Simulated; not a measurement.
# GeS2 monolayer (2H): modes against biaxial strain in the plane of the sheet, part 2 of 3

Aim: how do the optical modes of GeS2 monolayer (2H) shift and split under this strain?

DFT PBE, scalar-relativistic, plane waves, PAW; PAW set soft_1.

So far: The starting structure; Relaxation.

## Step 2: Relaxation (continued)

ELF in the ac plane at fractional y = 0.333, with atoms of S within 0.2 Å of it. It is the smooth field of the valence electrons, not physical close to the nuclei.

Ten even steps from '_' (0.00) to '@' (0.85), each cell a mean:
```
__________________________________
__________________________________
__________________________________
__________________________________
__________________________________
__________________________________
__________________________________
__________________________________
__________________________________
__________________________________
__________________________________
__________________________________
____________________........______
::..______..--++##%%%%@@%%%%%%##++
##==..__..++%%@@@@%%++====**@@@@@@
++==------==++******++++++++******
++==------==**######++++++**######
##--..__..==%%@@@@%%**++**##@@@@@@
::________..::==**##########**++==
__________________________________
__________________________________
__________________________________
__________________________________
__________________________________
```
Columns run along a (3.4 Å), rows up along c (30.0 Å). Atoms in or near the plane, at fractional coordinates: S at (0.67, 0.38), S at (0.67, 0.28).

## Step 3: Tight relaxation

Phonons need small forces and stress, so the relaxation is finished with tight tolerances on 15×15×1 k points.

Input file input.yaml:

```yaml
crystal:
  lattice:
    - [3.3843656698, 0.0, 0.0]
    - [-1.6921828349, 2.9309466457, 0.0]
    - [0.0, 0.0, 30.0]
  atoms:
    - { symbol: Ge, position: [0.3333333333, 0.6666666667, 0.3333333333] }
    - { symbol: S, position: [0.6666666667, 0.3333333333, 0.3844870163] }
    - { symbol: S, position: [0.6666666667, 0.3333333333, 0.2821796503] }
  periodic: [true, true, false]
kpoints:
  mp_grid: { grid: [15, 15, 1] }
hamiltonian:
  xc: pbe
  pseudopotentials: { kind: paw, paw: { folder: soft_1 } }
scf:
  occupations: { method: methfessel_paxton, width: 0.2 }
output:
  forces: true
  stress: true
  eigenvalues: true
  write_density: true
  write_potential: true
  elf: true
  volumetric_format: npy
relax:
  adjacent_minimum: "off"
  f_tol: 0.001
  max_steps: 60
  cell: { stress_2d_tol: 0.002 }
```

Launch:

```sh
> dft run input.yaml --threads 4 --pin off --max-ram 16384MiB --backend cpu --events-out ev --progress --plain --runs-dir out
```

Numbers of over 12 decimals in the logs are rounded to 6 here.

Output:

```text
[...]
Crystal: 3 atoms, lattice volume = 297.582 Å³
Basis set: ecut = 420 eV, 5825 PW (Γ), exchange–correlation on 48×48×432 points (8 copies of the dense FFT grid, shifted against one another)
Bands: 17, of which v1, the nominal top of the filled ones, is band 13 counted from 1 (12 counted from 0)
Symmetry: 12 space group operations
[...]
° read free of the cell's end (the report's vacuum.weakly_bound_levels)
--- Relaxed structure (4 steps of the walk, 3 accepted, 1 SCFs on fresh bases) ---
[...]
cell:  # Å, volume = 297.5284 Å³
    - [3.384062, 0, 0]
    - [-1.692031, 2.930683, 0]
    - [0, 0, 30.0]
  atoms:
    - { symbol: Ge, position: [0.333333, 0.666667, 0.333333] }
    - { symbol: S, position: [0.666667, 0.333333, 0.384489] }
    - { symbol: S, position: [0.666667, 0.333333, 0.282177] }
[key lines of the parts left out:]
SCF converged after 11 iterations
Free energy (F): -6098.627670 eV
Fermi energy:    -5.981818 eV
P = ½ c Tr σ = -0.0003 N/m
```

Run time: 23 s. Hardware: 4 threads of Arm Neoverse V1, shared host; peak memory 0.61 GiB; 90 s of CPU time.

Little changed from the start: no atom moved by 0.005 Å and no cell edge by 0.1 %.

ELF in the ac plane at fractional y = 0.333, with atoms of S within 0.2 Å of it. It is the smooth field of the valence electrons, not physical close to the nuclei.

Ten even steps from '0' (0.00) to '9' (0.85), each cell a mean:
```
00000000000000000
00000000000000000
00000000000000000
00000000000000000
00000000000000000
00000000000000000
00000000000000000
00000000000000000
00000000000000000
00000000000000000
00000000000000000
00000000000000000
00000000001111000
21000135788988875
74101589985446999
54333456665555666
54333567775556777
73101489986567999
20000124677777654
00000000000000000
00000000000000000
00000000000000000
00000000000000000
00000000000000000
```
Columns run along a (3.4 Å), rows up along c (30.0 Å). Atoms in or near the plane, at fractional coordinates: S at (0.67, 0.38), S at (0.67, 0.28).

Valence density in the ac plane at fractional y = 0.333, with atoms of S within 0.2 Å of it. It is the smooth field of the valence electrons, not physical close to the nuclei.

Ten steps, logarithmic in the rise over the least value, from '_' (0.00 × 1e-1 e/Å³) to '@' (9.89 × 1e-1 e/Å³), each cell a mean:
```
__________________________________
__________________________________
__________________________________
__________________________________
__________________________________
__________________________________
__________________________________
__________________________________
__________________________________
__________________________________
__________________________________
__________________________________
__________________________________
--::......::--==++++********++==--
##++++==++**##%%@@@@@@@@@@@@@@@@%%
################%%%%%%%%%%%%%%%%##
####******####%%%%@@@@@@@@@@@@%%%%
**++======++##%%@@@@@@@@@@@@@@@@%%
::..........::----============--::
__________________________________
__________________________________
__________________________________
__________________________________
__________________________________
```
Columns run along a (3.4 Å), rows up along c (30.0 Å). Atoms in or near the plane, at fractional coordinates: S at (0.67, 0.38), S at (0.67, 0.28).

Electrostatic potential energy in the ac plane at fractional y = 0.333, with atoms of S within 0.2 Å of it. With pseudopotentials it is smooth inside the atoms' cores, unlike the true potential.

Ten even steps from '0' (-32 eV) to '9' (0 eV), each cell a mean:
```
99999999999999999
99999999999999999
99999999999999999
99999999999999999
99999999999999999
99999999999999999
99999999999999999
99999999999999999
99999999999999999
99999999999999999
99999999999999999
99999999999999999
99999999999999999
99999999999999999
89999885200000036
77666777655445677
77777777543333467
89999986321111247
99999999999999999
99999999999999999
99999999999999999
99999999999999999
99999999999999999
99999999999999999
```
Columns run along a (3.4 Å; values clipped at the 3rd and 97th percentile), rows up along c (30.0 Å). Atoms in or near the plane, at fractional coordinates: S at (0.67, 0.38), S at (0.67, 0.28).

The largest force component left is 0.42 meV/Å, within the tolerances set.

## Step 4: Modes at rest

The force constants come from the linear response of the density to a displacement.

The modes at rest are the reference of the series.

input.yaml, the sections that differ from step 3:

```yaml
crystal:
  lattice:
    - [3.3840616871, 0.0, 0.0]
    - [-1.6920308435, 2.930683389, 0.0]
    - [0.0, 0.0, 30.0]
  atoms:
    - { symbol: Ge, position: [0.3333333333, 0.6666666667, 0.3333333333] }
    - { symbol: S, position: [0.6666666667, 0.3333333333, 0.3844891739] }
    - { symbol: S, position: [0.6666666667, 0.3333333333, 0.2821774928] }
  periodic: [true, true, false]
output:
  eigenvalues: true
phonons:
  method: dfpt
# kpoints, hamiltonian, scf: as in step 3
# relax: removed
```

Output:

```text
[...]
Crystal: 3 atoms, lattice volume = 297.528 Å³
Basis set: ecut = 420 eV, 5825 PW (Γ), exchange–correlation on 48×48×432 points (8 copies of the dense FFT grid, shifted against one another)
Bands: 17, of which v1, the nominal top of the filled ones, is band 13 counted from 1 (12 counted from 0)
Symmetry: 12 space group operations
k-points: 64 of 225 (irreducible under 2 space group operations, time reversal used)
[...]
SCF iter   1: F=—  HF=-6099.025351 eV  |F-HF|=—  |Δ(HF+E_count)|=         —  Δρ=2.08e-2  dr2=1.55e0  ethr=3.10e-3  ⟨swp⟩=12.9  Hψ=9809  notcnv=0
[...]
SCF iter  11: F=-6098.627670 eV  HF=-6098.627670 eV  |F-HF|=6.28e-11  |Δ(HF+E_count)|=  5.30e-10  S|Δr|=    0.00e0  Δρ=1.34e-8  dr2=6.17e-13  ethr=1.00e-12  ⟨swp⟩=14.1  Hψ=9544  notcnv=0
SCF 1 converged in 11 iterations: F = -6098.627670 eV  dr2 = 6.17e-13
[...]
DFPT response loops at Γ: preconditioner auto → none (partly filled bands, converged f_vac=0.766); β = 0.50; Broyden in place of MSR1
SCF converged after 11 iterations
[...]
Free energy (F): -6098.627670 eV
[...]
Internal energy: -6098.627011 eV  (E = F + TS)
E sigma→0 (E₀):  -6098.627505 eV
Entropy (-TS):   -0.000658 eV (-0.219 meV/atom)
Fermi energy:    -5.981818 eV
Step filling:    the computed levels leave a gap of 0.0000 eV = 0.0 smearing widths at the electron count; against every level under it full and every level over it empty, smearing changes F+E_penalty+E_count by -0.025 meV and its σ→0 estimate by +0.140 meV
[...]
--- Band table (eV; the first three rows and the last of 64) ---
  k-point 0: bands = [... 9 lower, -6.9803, -6.9803, -5.8629, -5.8629, -5.0433, -1.7087, -1.7087, -1.1767]
  k-point 1: bands = [... 9 lower, -7.5364, -7.0921, -6.1748, -5.9148, -4.6853, -1.8769 (-1.8769°), -1.5770, -0.9449]
  k-point 2: bands = [... 9 lower, -8.0037, -7.3782, -6.8678, -6.0554, -4.3309, -2.1500, -1.2619, -0.5116]
  k-point 63: bands = [... 9 lower, -10.2210, -9.9941, -7.9107, -6.6388, -4.9623, -2.6681, -0.5275, -0.1831]
  ° read free of the cell's end (the report's vacuum.weakly_bound_levels)
--- Phonons (Γ-DFPT): 4 representative perturbations + reference, on 64 of 225 k-points (Σ response iterations 14) ---
  k mesh reduced under 2 symmetry operations, with k and −k counted as one. Each operation leaves every solved perturbation unchanged. A smaller set is not used because it would not reduce the number of displacements times k-points to solve
  ASR residual: 1.057e-5 → 0.000e0 eV/Å²; symmetrization residual: 1.947e-5 eV/Å²
  ASR residual per site (eV/Å²): 1.06e-5 4.40e-6 4.40e-6
  Γ frequencies (cm⁻¹): -194.42 -194.42 0.00 0.00 0.00 176.56 176.56 334.39 360.72
  non-analytic LO–TO correction: not included (Born effective charges unavailable; polar crystals: no LO–TO splitting at Γ)
```

Run time: 42 s. Hardware: 4 threads; peak memory 1.4 GiB; 2.7 min of CPU time.

The column dr2 measures how far the density is from self-consistency, as an energy; F and HF (Harris–Foulkes) agree once it is small.

Numbers from this step:

| Item | Value |
| --- | --- |
| sum-rule residual before enforcement | 1.06e-5 eV/Å² |
| point group | -6m2 |
| highest optical mode at the zone centre (no LO-TO term) | 360.7 cm⁻¹ |
| lowest optical zone-centre mode | -194.4 cm⁻¹ |

Patterns of degenerate modes are one choice out of their space. Modes at Γ, with each element's share of the kinetic energy (negative means imaginary):

```csv
mode,frequency (cm⁻¹),symmetry,Ge %,S %
1,-194.4,E'',0,100
2,-194.4,E'',0,100
3,0.0,acoustic,53,47
4,0.0,acoustic,53,47
5,0.0,acoustic,53,47
6,176.6,E',47,53
7,176.6,E',47,53
8,334.4,A2'',47,53
9,360.7,A1',0,100
```

Displacements in mode 1 (-194.4 cm⁻¹), the largest set to 1:
```
Ge1  0.00  0.00  0.00
S2   1.00  0.29  0.00
S3  -1.00 -0.29  0.00
```

Displacements in mode 8 (334.4 cm⁻¹), the largest set to 1:
```
Ge1  0.00  0.00  0.88
S2   0.00  0.00 -1.00
S3   0.00  0.00 -1.00
```

Before it was imposed, the acoustic sum rule was missed by 1.1e-5 eV/Å². Small misses are needed for a sound result but don't prove that mesh and cutoff are converged. The lowest optical mode is imaginary, 194.4i cm⁻¹, so the energy falls along it.

## Step 5: Relaxation of a member: biaxial strain of +5 % in the plane of the sheet

The cell takes a biaxial strain of +5 % in the plane of the sheet. The cell is held, and the atoms relax in it.

input.yaml, the sections that differ from step 4:

```yaml
crystal:
  lattice:
    - [3.5532647715, 0.0, 0.0]
    - [-1.7766323857, 3.0772175585, 0.0]
    - [0.0, 0.0, 30.0]
  atoms:
    - { symbol: Ge, position: [0.3333333333, 0.6666666667, 0.3333333333] }
    - { symbol: S, position: [0.6666666667, 0.3333333333, 0.3843965071] }
    - { symbol: S, position: [0.6666666667, 0.3333333333, 0.2822701596] }
  periodic: [true, true, false]
output:
  forces: true
  stress: true
  eigenvalues: true
relax:
  adjacent_minimum: "off"
  f_tol: 0.001
  max_steps: 60
# kpoints, hamiltonian, scf: as in step 4
# phonons: removed
```

Output:

```text
[...]
--- Relaxed structure (4 steps of the walk, 3 accepted, 0 SCFs on fresh bases) ---
  F+E_penalty+E_count = -6098.45626085 eV   max|allowed force component| = 3.718e-5 eV/Å
  cell:  # Å, volume = 328.0251 Å³
    - [3.553265, -2.8867510030415276e-11, 0.0]
    - [-1.776632, 3.077218, 0.0]
    - [0.0, 0.0, 30.0]
  atoms:
    - { symbol: Ge, position: [0.333333, 0.666667, 0.333333] }
    - { symbol: S, position: [0.666667, 0.333333, 0.384329] }
    - { symbol: S, position: [0.666667, 0.333333, 0.282338] }
[key lines of the parts left out:]
SCF converged after 3 iterations
Free energy (F): -6098.456261 eV
Fermi energy:    -6.282255 eV
P = ½ c Tr σ = -4.7748 N/m
```

Elapsed: 16 s, on 4 threads; peak memory 0.63 GiB.

Hardly anything moved in the relaxation; the energy changed by under 0.2 meV an atom.

This step gave:

| Item | Value |
| --- | --- |
| area per atom | 3.645 Å² |

The largest force component left is 0.037 meV/Å.

## Step 6: Modes of this member: biaxial strain of +5 % in the plane of the sheet

The zone-centre modes follow for biaxial strain of +5 % in the plane of the sheet.

input.yaml, the sections that differ from step 5:

```yaml
crystal:
  lattice:
    - [3.5532647715, 0.0, 0.0]
    - [-1.7766323857, 3.0772175585, 0.0]
    - [0.0, 0.0, 30.0]
  atoms:
    - { symbol: Ge, position: [0.3333333333, 0.6666666667, 0.3333333333] }
    - { symbol: S, position: [0.6666666667, 0.3333333333, 0.3843288555] }
    - { symbol: S, position: [0.6666666667, 0.3333333333, 0.2823378112] }
  periodic: [true, true, false]
output:
  eigenvalues: true
phonons:
  method: dfpt
# kpoints, hamiltonian, scf: as in step 5
# relax: removed
```

Output:

```text
[...]
Crystal: 3 atoms, lattice volume = 328.025 Å³
Basis set: ecut = 420 eV, 6323 PW (Γ), exchange–correlation on 48×48×432 points (8 copies of the dense FFT grid, shifted against one another)
Bands: 17, of which v1, the nominal top of the filled ones, is band 13 counted from 1 (12 counted from 0)
Symmetry: 12 space group operations
k-points: 64 of 225 (irreducible under 2 space group operations, time reversal used)
[...]
SCF iter   1: F=—  HF=-6098.895400 eV  |F-HF|=—  |Δ(HF+E_count)|=         —  Δρ=1.97e-2  dr2=1.77e0  ethr=3.10e-3  ⟨swp⟩=12.3  Hψ=9341  notcnv=0
[...]
SCF iter  12: F=-6098.456261 eV  HF=-6098.456261 eV  |F-HF|=1.09e-11  |Δ(HF+E_count)|=   1.96e-9  S|Δr|=    0.00e0  Δρ=8.73e-9  dr2=3.71e-13  ethr=1.00e-12  ⟨swp⟩=12.9  Hψ=8517  notcnv=0
SCF 1 converged in 12 iterations: F = -6098.456261 eV  dr2 = 3.71e-13
[...]
SCF converged after 12 iterations
[...]
Free energy (F): -6098.456261 eV
[...]
Internal energy: -6098.459892 eV  (E = F + TS)
E sigma→0 (E₀):  -6098.457169 eV
Entropy (-TS):   0.003631 eV (1.210 meV/atom)
Fermi energy:    -6.282256 eV
[...]
--- Band table (eV; the first three rows and the last of 64) ---
  k-point 0: bands = [... 9 lower, -7.4182, -7.4182, -6.2733, -6.2733, -5.9538, -2.3653, -2.3653, -2.0907]
  k-point 1: bands = [... 9 lower, -7.7022, -7.5094, -6.5233, -6.3132, -5.5831, -2.4856, -2.2502, -1.8634]
  k-point 2: bands = [... 9 lower, -7.7789, -7.7455, -7.0068, -6.4221, -5.1768, -2.6721, -1.9637, -1.4103]
  k-point 63: bands = [... 9 lower, -9.9443, -9.8192, -7.8696, -6.5479, -5.3143, -2.7854, -1.2263, -0.7410]
[...]
ASR residual: 2.874e-5 → 0.000e0 eV/Å²; symmetrization residual: 1.461e-5 eV/Å²
  ASR residual per site (eV/Å²): 2.87e-5 2.82e-5 2.82e-5
  Γ frequencies (cm⁻¹): -222.12 -222.12 0.00 0.00 0.00 143.82 143.82 314.01 339.03
[...]
```

It took 59 s on 4 threads; peak memory 1.5 GiB; 3.8 min of CPU time.

Numbers from this step:

| Property | Result |
| --- | --- |
| sum-rule residual before enforcement | 2.87e-5 eV/Å² |
| highest optical mode at the zone centre (no LO-TO term) | 339.0 cm⁻¹ |
| lowest optical zone-centre mode | -222.1 cm⁻¹ |

Patterns of degenerate modes are one choice out of their space. Modes at Γ, with each element's share of the kinetic energy (negative means imaginary):

```csv
mode,frequency (cm⁻¹),symmetry,Ge %,S %
1,-222.1,E'',0,100
2,-222.1,E'',0,100
3,0.0,acoustic,53,47
4,0.0,acoustic,53,47
5,0.0,acoustic,53,47
6,143.8,E',47,53
7,143.8,E',47,53
8,314.0,A2'',47,53
9,339.0,A1',0,100
```

Displacements in mode 1 (-222.1 cm⁻¹), the largest set to 1:
```
Ge1  0.00  0.00  0.00
S2   1.00 -0.17  0.00
S3  -1.00  0.17  0.00
```

Displacements in mode 9 (339.0 cm⁻¹), the largest set to 1:
```
Ge1  0.00  0.00  0.00
S2   0.00  0.00 -1.00
S3   0.00  0.00  1.00
```

The lowest optical mode is imaginary, 222.1i cm⁻¹, so the energy falls along it, and the highest lies at 339.0 cm⁻¹.

Between step 4 and this run (strain 5 %) the value for the highest optical mode at the zone centre (no LO-TO term) moves from 361 cm⁻¹ to 339 cm⁻¹ (-6 %).

(Part 2 of 3 ends here.)

[Logs are printed without paths, hosts, clocks, repeated set-up lines and the standing remarks that a program may print on its own settings, such as how far it seeks lower states.]

[Hosts, paths, dates, database ids (printed as entryN), source tags and the programs' standing remarks are cut or masked in the printed files.]
